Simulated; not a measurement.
# I(V) of Pt(100) / 4 layers LiH / Pt(100)

How much leaks through the barrier in Pt(100) / 4 layers LiH / Pt(100)?

Method: plane-wave DFT, PBE+D3(BJ), PAW files; relaxation of a short slab with its lowest layers held; PAW set soft_1, in the first sound run; inputs show where later runs differ.

### Step 1. Set-up

The cell holds 16 atoms: 8 Pt, 4 H and 4 Li. Cell: a = 2.773 Å, b = 2.773 Å, c = 37.015 Å, α = 90.0°, β = 90.0°, γ = 90.0°. It derives from LiH and Pt. Vacuum lies along c.

### Step 2. Relaxation of a short slab

The distances at the junction aren't known in advance. A short slab of four layers a side finds them cheaply; its lowest layers are held. D3(BJ) dispersion is added in case the barrier binds weakly; it also acts between the metal's atoms, where it tends to overbind.

input.yaml

```yaml
crystal:
  lattice:
    - [2.7731313745, 0.0, 0.0]
    - [0.0, 2.7731313745, 0.0]
    - [0.0, 0.0, 37.0147702189]
  atoms:
    - { symbol: Pt, position: [0.5, 0.5, 0.1620974537] }
    - { symbol: Pt, position: [0.0, 0.0, 0.2150736031] }
    - { symbol: Pt, position: [0.5, 0.5, 0.2680497526] }
    - { symbol: Pt, position: [0.0, 0.0, 0.3210259021] }
    - { symbol: H, position: [0.0, 0.0, 0.3733446299] }
    - { symbol: Li, position: [0.5, 0.5, 0.3733446299] }
    - { symbol: H, position: [0.5, 0.5, 0.430765301] }
    - { symbol: Li, position: [0.0, 0.0, 0.430765301] }
    - { symbol: H, position: [0.0, 0.0, 0.4881859722] }
    - { symbol: Li, position: [0.5, 0.5, 0.4881859722] }
    - { symbol: H, position: [0.5, 0.5, 0.5456066433] }
    - { symbol: Li, position: [0.0, 0.0, 0.5456066433] }
    - { symbol: Pt, position: [0.5, 0.5, 0.5979253711] }
    - { symbol: Pt, position: [0.0, 0.0, 0.6509015206] }
    - { symbol: Pt, position: [0.5, 0.5, 0.70387767] }
    - { symbol: Pt, position: [0.0, 0.0, 0.7568538195] }
kpoints:
  mp_grid: { grid: [9, 9, 1] }
hamiltonian:
  xc: pbe
  dispersion: d3bj
  pseudopotentials: { kind: paw, paw: { folder: soft_1 } }
scf:
  occupations: { method: fermi_dirac, width: 0.1 }
relax:
  f_tol: 0.03
  max_steps: 80
  constraints: [{ sites: [0, 1] }]
output:
  write_potential: true
  write_density: true
  volumetric_format: npy
```

Command:

```console
$ dft run input.yaml --threads 4 --pin off --max-ram 15360MiB --backend cpu --events-out ev --progress --plain --runs-dir out
```

Numbers of over 12 decimals in the logs are rounded to 6 here.

What it wrote:

```text
Warning: crystal.symmetry: narrowed to the stabiliser of the relax constraints — unitary ops 16 → 8; lowered at sites 0, 1, 14, 15 (the operations that carried what is held of a site onto what its image site leaves free; the constrained walk keeps no symmetry that its constraints do not admit)
Engine: dft, aarch64-unknown-linux-gnu
Pseudopotentials: kind: paw
Pseudopotential: Pt, paw, valence charge 18, recommended cutoff 420 eV (normal), soft_1/Pt.paw
Pseudopotential: H, paw, valence charge 1, recommended cutoff 420 eV (normal), soft_1/H.paw
Pseudopotential: Li, paw, valence charge 3, recommended cutoff 420 eV (normal), soft_1/Li.paw
Functional definition: PBE
  parameter kappa = 0.804
  parameter beta = 0.066725
  exchange = pbe_x(kappa = kappa, mu = beta*pi^2/3)
  correlation = pbe_c(beta = beta)
Crystal: 16 atoms, lattice volume = 284.653 Å³
Basis set: ecut = 420 eV, 5671 PW (Γ), exchange–correlation on 40×40×500 points (8 copies of the dense FFT grid, shifted against one another)
Bands: 96, of which v1, the nominal top of the filled ones, is band 80 counted from 1 (79 counted from 0)
Symmetry: 8 space group operations
k-points: 15 of 81
Non-local potential: Pt, projectors of the file, l = 0: 3, l = 1: 2, l = 2: 2, l = 3: 1
Non-local potential: H, projectors of the file, l = 0: 2, l = 1: 1
Non-local potential: Li, projectors of the file, l = 0: 3, l = 1: 2, l = 2: 1
PAW form: soft (Blöchl's): semilocal exchange-correlation on the pseudo side does not see the compensation charge
PAW one-centre angular grid: Pt, 590 points (default); XC on 64 Gauss nodes
PAW one-centre angular grid: H, 110 points (default); XC on 64 Gauss nodes
PAW one-centre angular grid: Li, 110 points (default); XC on 96 Gauss nodes
Initial density: superposition of atomic densities (neutral atoms: chi_scale 0, normalization atom)
Initial wavefunctions: pseudopotential atomic-orbital guess
Functional: x = pbe(κ = 0.804, μ = 0.219515), c = pbe(β = 0.066725)
SCF iter   1: F=—  HF=-101099.080541 eV  |F-HF|=—  |Δ(HF+E_count)|=         —  Δρ=1.03e-1  dr2=6.04e2  ethr=3.10e-3  ⟨swp⟩=10.1  Hψ=6644  notcnv=0  defer=10
preconditioner: auto → LDOS  [metal: Δε(μ)=0.028 eV  Ē_g=6.283 eV  σ=0.100 eV  W_gap=0.07  n_scr=72 (ndim 8)  ℏωp=20.6 eV  f_vac=0.319  D(μ)=11.19/eV (n_scr^D=98)  β→1.0]
SCF iter   2: F=—  HF=-101091.901525 eV  |F-HF|=—  |Δ(HF+E_count)|=    7.18e0  Δρ=6.03e-2  dr2=1.43e1  ethr=3.10e-3  ⟨swp⟩=3.6  Hψ=3715  notcnv=0  defer=21
SCF iter   3: F=—  HF=-101088.570136 eV  |F-HF|=—  |Δ(HF+E_count)|=    3.33e0  Δρ=2.38e-2  dr2=4.90e0  ethr=3.10e-3  ⟨swp⟩=2.7  Hψ=3294  notcnv=0  defer=52
SCF iter   4: F=—  HF=-101087.997577 eV  |F-HF|=—  |Δ(HF+E_count)|=   5.73e-1  Δρ=5.76e-3  dr2=6.30e-1  ethr=3.06e-3  ⟨swp⟩=2.0  Hψ=2325  notcnv=0  defer=50
SCF iter   5: F=—  HF=-101087.964574 eV  |F-HF|=—  |Δ(HF+E_count)|=   3.30e-2  Δρ=2.96e-3  dr2=1.82e-1  ethr=3.94e-4  ⟨swp⟩=2.0  Hψ=2164  notcnv=0  defer=50
SCF iter   6: F=—  HF=-101087.950767 eV  |F-HF|=—  |Δ(HF+E_count)|=   1.38e-2  Δρ=1.39e-3  dr2=5.29e-2  ethr=1.14e-4  ⟨swp⟩=1.9  Hψ=2122  notcnv=0  defer=49
SCF iter   7: F=—  HF=-101087.950987 eV  |F-HF|=—  |Δ(HF+E_count)|=   2.20e-4  Δρ=4.57e-4  dr2=7.14e-3  ethr=3.31e-5  ⟨swp⟩=1.3  Hψ=1692  notcnv=0  defer=49
SCF iter   8: F=—  HF=-101087.950386 eV  |F-HF|=—  |Δ(HF+E_count)|=   6.01e-4  Δρ=2.43e-4  dr2=6.49e-4  ethr=4.46e-6  ⟨swp⟩=1.9  Hψ=1617  notcnv=0  defer=49
SCF iter   9: F=—  HF=-101087.950360 eV  |F-HF|=—  |Δ(HF+E_count)|=   2.70e-5  Δρ=9.85e-5  dr2=1.07e-4  ethr=4.06e-7  ⟨swp⟩=1.7  Hψ=1692  notcnv=0  defer=49
SCF iter  10: F=-101087.950350 eV  HF=-101087.950356 eV  |F-HF|=6.33e-6  |Δ(HF+E_count)|=   3.57e-6  Δρ=4.01e-5  dr2=8.62e-6  ethr=1.41e-8  ⟨swp⟩=10.9  Hψ=12738  notcnv=0
SCF 1 converged in 10 iterations: F = -101087.950350 eV  dr2 = 8.62e-6
  greatest PAW one-centre occupation: 1.000 electrons in one spin orbital (limit 2), on the Pt atom at site 13 (counted from 0), in its partial waves of l = 0
relax step   1: F+E_penalty+E_count = -101087.95034961 eV  Δ(F+E_penalty+E_count) = +0.000e0 eV  max|allowed force component| = 1.608e0 eV/Å  Δτ_max = 0.0000 Å  (10 SCF iters, dr2 threshold 2.25e-5 eV, accepted)
Initial density: handed on by an earlier stage of this run
Initial wavefunctions: those handed on with the density
iter 1 solved again at ethr=8.25e-4 eV; its pass at ethr=3.10e-3 eV (dr2=1.32e0 eV) is discarded
SCF iter   1: F=—  HF=-101088.394582 eV  |F-HF|=—  |Δ(HF+E_count)|=         —  Δρ=1.36e-2  dr2=1.27e0  ethr=8.25e-4  ⟨swp⟩=1.0  Hψ=5438  notcnv=0  defer=48
preconditioner: auto → LDOS  [metal: Δε(μ)=0.010 eV  Ē_g=7.095 eV  σ=0.100 eV  W_gap=0.02  n_scr=72 (ndim 8)  ℏωp=20.6 eV  f_vac=0.318  D(μ)=12.44/eV (n_scr^D=108)  β→1.0]
SCF iter   2: F=—  HF=-101088.346587 eV  |F-HF|=—  |Δ(HF+E_count)|=   4.80e-2  Δρ=4.16e-3  dr2=1.26e-1  ethr=7.96e-4  ⟨swp⟩=2.1  Hψ=1914  notcnv=0  defer=48
SCF iter   3: F=—  HF=-101088.345755 eV  |F-HF|=—  |Δ(HF+E_count)|=   8.32e-4  Δρ=3.45e-3  dr2=8.52e-2  ethr=7.86e-5  ⟨swp⟩=2.3  Hψ=2886  notcnv=0  defer=51
SCF iter   4: F=—  HF=-101088.325344 eV  |F-HF|=—  |Δ(HF+E_count)|=   2.04e-2  Δρ=6.71e-4  dr2=7.55e-3  ethr=5.32e-5  ⟨swp⟩=2.3  Hψ=2222  notcnv=0  defer=51
SCF iter   5: F=—  HF=-101088.324679 eV  |F-HF|=—  |Δ(HF+E_count)|=   6.65e-4  Δρ=3.58e-4  dr2=2.80e-3  ethr=4.72e-6  ⟨swp⟩=2.5  Hψ=2160  notcnv=0  defer=51
SCF iter   6: F=—  HF=-101088.324630 eV  |F-HF|=—  |Δ(HF+E_count)|=   4.92e-5  Δρ=1.28e-4  dr2=3.34e-4  ethr=1.75e-6  ⟨swp⟩=1.2  Hψ=1410  notcnv=0  defer=51
SCF iter   7: F=-101088.324614 eV  HF=-101088.324624 eV  |F-HF|=9.80e-6  |Δ(HF+E_count)|=   6.00e-6  Δρ=5.62e-5  dr2=1.39e-5  ethr=6.25e-8  ⟨swp⟩=11.5  Hψ=12961  notcnv=0
SCF 2 converged in 7 iterations: F = -101088.324614 eV  dr2 = 1.39e-5
  greatest PAW one-centre occupation: 1.000 electrons in one spin orbital (limit 2), on the Pt atom at site 14 (counted from 0), in its partial waves of l = 0
relax step   2: F+E_penalty+E_count = -101088.32461433 eV  Δ(F+E_penalty+E_count) = -3.743e-1 eV  max|allowed force component| = 3.424e-1 eV/Å  Δτ_max = 0.1983 Å  (7 SCF iters, dr2 threshold 1.00e-4 eV, accepted)
SCF iter   1: F=—  HF=-101088.447997 eV  |F-HF|=—  |Δ(HF+E_count)|=         —  Δρ=1.41e-2  dr2=6.21e0  ethr=3.10e-3  ⟨swp⟩=5.0  Hψ=4027  notcnv=0  defer=25
preconditioner: auto → LDOS  [metal: Δε(μ)=0.023 eV  Ē_g=7.061 eV  σ=0.100 eV  W_gap=0.06  n_scr=72 (ndim 8)  ℏωp=20.6 eV  f_vac=0.323  D(μ)=12.88/eV (n_scr^D=116)  β→1.0]
SCF iter   2: F=—  HF=-101088.398040 eV  |F-HF|=—  |Δ(HF+E_count)|=   5.00e-2  Δρ=4.87e-3  dr2=2.13e-1  ethr=3.10e-3  ⟨swp⟩=2.0  Hψ=1780  notcnv=0  defer=46
[...]
SCF iter   8: F=-101088.366298 eV  HF=-101088.366302 eV  |F-HF|=4.29e-6  |Δ(HF+E_count)|=   2.48e-7  Δρ=2.30e-5  dr2=5.52e-6  ethr=4.58e-9  ⟨swp⟩=11.8  Hψ=12838  notcnv=0
SCF 3 converged in 8 iterations: F = -101088.366298 eV  dr2 = 5.52e-6
  Residual-converged pass: ⟨swp⟩=1.0  Hψ=1500  notcnv=0  max |occ|·‖R‖ = 7.0e-9 eV (tolerance 1.0e-8 eV)  dr2=5.52e-6  dr2_onsite=5.99e-8  max |Δocc| = 1.1e-10
  greatest PAW one-centre occupation: 1.000 electrons in one spin orbital (limit 2), on the Pt atom at site 12 (counted from 0), in its partial waves of l = 0
relax step   3: F+E_penalty+E_count = -101088.36629789 eV  Δ(F+E_penalty+E_count) = -4.168e-2 eV  max|allowed force component| = 4.655e-1 eV/Å  Δτ_max = 0.1929 Å  (8 SCF iters, dr2 threshold 7.33e-6 eV, accepted)
[...]
relax step   4: F+E_penalty+E_count = -101088.41825537 eV  Δ(F+E_penalty+E_count) = -5.196e-2 eV  max|allowed force component| = 1.339e-1 eV/Å  Δτ_max = 0.2000 Å  (9 SCF iters, dr2 threshold 1.35e-5 eV, accepted)
[...]
relax step   5: F+E_penalty+E_count = -101088.44786600 eV  Δ(F+E_penalty+E_count) = -2.961e-2 eV  max|allowed force component| = 7.506e-2 eV/Å  Δτ_max = 0.1956 Å  (10 SCF iters, dr2 threshold 1.48e-6 eV, accepted)
[...]
relax step   6: F+E_penalty+E_count = -101088.46312242 eV  Δ(F+E_penalty+E_count) = -1.526e-2 eV  max|allowed force component| = 1.218e-1 eV/Å  Δτ_max = 0.1958 Å  (11 SCF iters, accepted)
[...]
relax step   7: F+E_penalty+E_count = -101088.46919975 eV  Δ(F+E_penalty+E_count) = -6.077e-3 eV  max|allowed force component| = 5.164e-2 eV/Å  Δτ_max = 0.1274 Å  (9 SCF iters, dr2 threshold 4.67e-6 eV, accepted)
SCF iter   1: F=—  HF=-101088.471886 eV  |F-HF|=—  |Δ(HF+E_count)|=         —  Δρ=1.76e-3  dr2=3.88e-2  ethr=5.65e-4  ⟨swp⟩=2.5  Hψ=2320  notcnv=0  defer=53
preconditioner: auto → LDOS  [metal: Δε(μ)=0.013 eV  Ē_g=7.151 eV  σ=0.100 eV  W_gap=0.03  n_scr=72 (ndim 8)  ℏωp=20.6 eV  f_vac=0.341  D(μ)=13.42/eV (n_scr^D=118)  β→1.0]
SCF iter   2: F=—  HF=-101088.471092 eV  |F-HF|=—  |Δ(HF+E_count)|=   7.94e-4  Δρ=6.96e-4  dr2=4.93e-3  ethr=2.42e-5  ⟨swp⟩=2.0  Hψ=2099  notcnv=0  defer=52
SCF iter   3: F=—  HF=-101088.470639 eV  |F-HF|=—  |Δ(HF+E_count)|=   4.53e-4  Δρ=4.32e-4  dr2=1.39e-3  ethr=3.08e-6  ⟨swp⟩=2.7  Hψ=2536  notcnv=0  defer=52
SCF iter   4: F=—  HF=-101088.470360 eV  |F-HF|=—  |Δ(HF+E_count)|=   2.79e-4  Δρ=1.33e-4  dr2=1.67e-4  ethr=8.71e-7  ⟨swp⟩=2.7  Hψ=2446  notcnv=0  defer=52
SCF iter   5: F=—  HF=-101088.470326 eV  |F-HF|=—  |Δ(HF+E_count)|=   3.37e-5  Δρ=6.45e-5  dr2=3.57e-5  ethr=1.05e-7  ⟨swp⟩=2.0  Hψ=2110  notcnv=0  defer=52
SCF iter   6: F=—  HF=-101088.469821 eV  |F-HF|=—  |Δ(HF+E_count)|=   5.05e-4  Δρ=2.31e-5  dr2=7.20e-6  ethr=2.23e-8  ⟨swp⟩=2.1  Hψ=2132  notcnv=0  defer=52
SCF iter   7: F=—  HF=-101088.469821 eV  |F-HF|=—  |Δ(HF+E_count)|=   4.91e-7  Δρ=9.90e-6  dr2=8.53e-7  ethr=4.50e-9  ⟨swp⟩=2.0  Hψ=1985  notcnv=0  defer=52
SCF iter   8: F=—  HF=-101088.469821 eV  |F-HF|=—  |Δ(HF+E_count)|=   1.15e-7  Δρ=4.78e-6  dr2=3.47e-7  ethr=5.33e-10  ⟨swp⟩=2.0  Hψ=1991  notcnv=0  defer=52
SCF iter   9: F=-101088.469821 eV  HF=-101088.469821 eV  |F-HF|=4.49e-8  |Δ(HF+E_count)|=   4.07e-8  Δρ=2.57e-6  dr2=7.33e-8  ethr=6.25e-11  ⟨swp⟩=8.8  Hψ=10378  notcnv=0
SCF 8 converged in 9 iterations: F = -101088.469821 eV  dr2 = 7.33e-8
relax step   8: F+E_penalty+E_count = -101088.46982084 eV  Δ(F+E_penalty+E_count) = -6.211e-4 eV  max|allowed force component| = 1.432e-2 eV/Å  Δτ_max = 0.0222 Å  (9 SCF iters, accepted)
NSCF: frozen V_eff on 15 k-points
the band table was solved once a step of the walk had ended and its energy, with any forces and stress, was formed, with the checks that follow a solve (7135 applications of the Hamiltonian). They found nothing against the state; the energy, forces and stress were not computed again (output.eigenvalues in the input reference)
WARN: The input density's exchange-correlation potential varies sharply where the density is thin. Do not read a vacuum level from v_tot or v_xc, or from such a field of the output density. On a cell that repeats whose density bears no net charge and no dipole along the vacuum's axis use v_es (v_loc + v_h of the components); under efield.dipole_correction with no amplitude use v_es + v_field, which holds any external [...]
SCF converged after 9 iterations
Free energy (F): -101088.469821 eV
Harris-Foulkes:  -101088.469821 eV  (|F-HF|=4.49e-8)
Internal energy: -101088.048691 eV  (E = F + TS)
E sigma→0 (E₀):  -101088.259256 eV
Entropy (-TS):   -0.421130 eV (-26.321 meV/atom)
Fermi energy:    8.518574 eV
--- Per-component energies (eV) ---
  E_band       = -3416.447043
  E_kinetic    = 4900.152752
  E_local      = -205753.386869  (includes V_loc(G=0)·N_el)
  E_nonlocal   = 1555.746171
  E_hartree    = 100380.334291
  E_xc         = -1931.455944
  E_vxc        = -2265.012244  (∫ρ·V_xc dr)
  E_paw        = -75970.447177  (= ΣΔE_a)
  E_vpaw       = -2614.686647  (= ΣTr[D̂ρ^β])
  E_aug_tail   = 0.006596  (compensation charges beyond the density's cutoff)
  E_ewald      = 75737.648915
  E_disp       = -6.647427  (pairwise vdW)
  E_smearing   = -0.421130  (= −TS)
  E_closure    = 0.000000  (closes the sum)
  Σ components = -101088.469821   (vs F -101088.469821, Δ=0.00e0)
--- Forces (eV/Å), atoms counted from 1 ---
  atom   1  Pt    -0.00000000     0.00000000     0.12746418
  atom   2  Pt     0.00000000     0.00000000    -0.13011468
  atom   3  Pt     0.00000000     0.00000000    -0.00016475
  atom   4  Pt     0.00000000     0.00000000     0.00716376
  atom   5  H     -0.00000000     0.00000000    -0.00182763
  atom   6  Li    -0.00000000     0.00000000     0.00290067
  atom   7  H      0.00000000     0.00000000    -0.00267399
  atom   8  Li     0.00000000     0.00000000    -0.01431631
  atom   9  H      0.00000000     0.00000000     0.00157944
  atom  10  Li    -0.00000000     0.00000000     0.01246799
  atom  11  H      0.00000000     0.00000000     0.00439167
  atom  12  Li    -0.00000000     0.00000000     0.00077053
  atom  13  Pt    -0.00000000     0.00000000    -0.00467537
  atom  14  Pt     0.00000000     0.00000000    -0.00406687
  atom  15  Pt    -0.00000000     0.00000000     0.00086982
  atom  16  Pt     0.00000000     0.00000000     0.00020705
  max |Σ_I F_I| component: 2.45e-5 eV/Å
--- Band table (eV; the first three rows and the last of 15) ---
  k-point 0: bands = [... 76 lower, 7.6453, 7.6627, 8.1264, 8.1372, 8.6051, 8.6143, 8.6267, 8.6267, ... 12 higher]
  k-point 1: bands = [... 76 lower, 7.7684, 7.7715, 7.8626, 7.8848, 8.2163, 8.4257, 8.4310, 8.4649, ... 12 higher]
  k-point 2: bands = [... 76 lower, 7.4008, 7.4871, 7.6616, 7.6769, 8.3407, 8.3413, 8.6911, 8.6938, ... 12 higher]
  k-point 14: bands = [... 76 lower, 9.0041, 9.0828, 9.2662, 9.2880, 9.4854, 10.1601, 10.4063, 10.5897, ... 12 higher]
--- Relaxed structure (8 steps of the walk, 8 accepted, 0 SCFs on fresh bases) ---
  F+E_penalty+E_count = -101088.46982084 eV   max|allowed force component| = 1.432e-2 eV/Å
  atoms:
    - { symbol: Pt, position: [0.500000, 0.500000, 0.162097] }
    - { symbol: Pt, position: [0.0, 0.0, 0.215074] }
    - { symbol: Pt, position: [0.500000, 0.500000, 0.268515] }
    - { symbol: Pt, position: [0, 0.0, 0.323953] }
    - { symbol: H, position: [0, 0.0, 0.369431] }
    - { symbol: Li, position: [0.500000, 0.500000, 0.368386] }
    - { symbol: H, position: [0.500000, 0.500000, 0.421615] }
    - { symbol: Li, position: [0, 0.0, 0.422794] }
    - { symbol: H, position: [0, 0.0, 0.474966] }
    - { symbol: Li, position: [0.500000, 0.500000, 0.473789] }
    - { symbol: H, position: [0.500000, 0.500000, 0.527119] }
    - { symbol: Li, position: [0, 0.0, 0.528156] }
    - { symbol: Pt, position: [0.500000, 0.500000, 0.572602] }
    - { symbol: Pt, position: [0, 0.0, 0.628063] }
    - { symbol: Pt, position: [0.500000, 0.500000, 0.681527] }
    - { symbol: Pt, position: [0, 0.0, 0.734029] }
```

Run time: 1.8 min. Hardware: 4 threads of Arm Neoverse V1, shared host; peak memory 0.99 GiB; 7.2 min of CPU time.

Step by step:

| step | energy less that of the first step (eV) | largest force component (eV/Å) |
| --- | --- | --- |
| 1 | 0.0000 | 1.6082 |
| 2 | -0.3743 | 0.3424 |
| 3 | -0.4159 | 0.4655 |
| 4 | -0.4679 | 0.1339 |
| 5 | -0.4975 | 0.0751 |
| 6 | -0.5128 | 0.1218 |
| 7 | -0.5189 | 0.0516 |
| 8 | -0.5195 | 0.0143 |

The atoms that moved most (Å):

| atom | dx | dy | dz | length |
| --- | --- | --- | --- | --- |
| Pt13 | 0.000 | 0.000 | -0.937 | 0.937 |
| Pt14 | 0.000 | 0.000 | -0.845 | 0.845 |
| Pt16 | 0.000 | 0.000 | -0.845 | 0.845 |
| Pt15 | 0.000 | 0.000 | -0.827 | 0.827 |
| H11 | 0.000 | 0.000 | -0.684 | 0.684 |
| Li12 | 0.000 | 0.000 | -0.646 | 0.646 |
| Li10 | 0.000 | 0.000 | -0.533 | 0.533 |
| H9 | 0.000 | 0.000 | -0.489 | 0.489 |

Final coordinates:

```cif
data_structure
_symmetry_space_group_name_H-M 'P 1'
_symmetry_Int_Tables_number 1
_cell_length_a 2.7731
_cell_length_b 2.7731
_cell_length_c 37.0148
_cell_angle_alpha 90.000
_cell_angle_beta 90.000
_cell_angle_gamma 90.000
_cell_volume 284.65
loop_
_atom_site_label
_atom_site_type_symbol
_atom_site_fract_x
_atom_site_fract_y
_atom_site_fract_z
_atom_site_occupancy
Pt1 Pt 0.50000 0.50000 0.16210 1
Pt2 Pt 0.00000 0.00000 0.21507 1
Pt3 Pt 0.50000 0.50000 0.26851 1
Pt4 Pt 0.00000 0.00000 0.32395 1
H5 H 0.00000 0.00000 0.36943 1
Li6 Li 0.50000 0.50000 0.36839 1
H7 H 0.50000 0.50000 0.42162 1
Li8 Li 0.00000 0.00000 0.42279 1
H9 H 0.00000 0.00000 0.47497 1
Li10 Li 0.50000 0.50000 0.47379 1
H11 H 0.50000 0.50000 0.52712 1
Li12 Li 0.00000 0.00000 0.52816 1
Pt13 Pt 0.50000 0.50000 0.57260 1
Pt14 Pt 0.00000 0.00000 0.62806 1
Pt15 Pt 0.50000 0.50000 0.68153 1
Pt16 Pt 0.00000 0.00000 0.73403 1
```

This step gave:

```yaml
free_energy: -101088.4698 eV
energy_at_zero_smearing: -101088.2593 eV
fermi_energy: 8.519 eV
```

The largest force component on a free atom ends at 0.014 eV/Å, under the tolerance of 0.03, after 8 steps.

(Part 1 of 2 ends here.)

[Logs are printed without paths, hosts, clocks, repeated set-up lines and the standing remarks that a program may print on its own settings, such as how far it seeks lower states.]

[Hosts, paths, dates, database ids (printed as entryN), source tags and the programs' standing remarks are cut or masked in the printed files.]
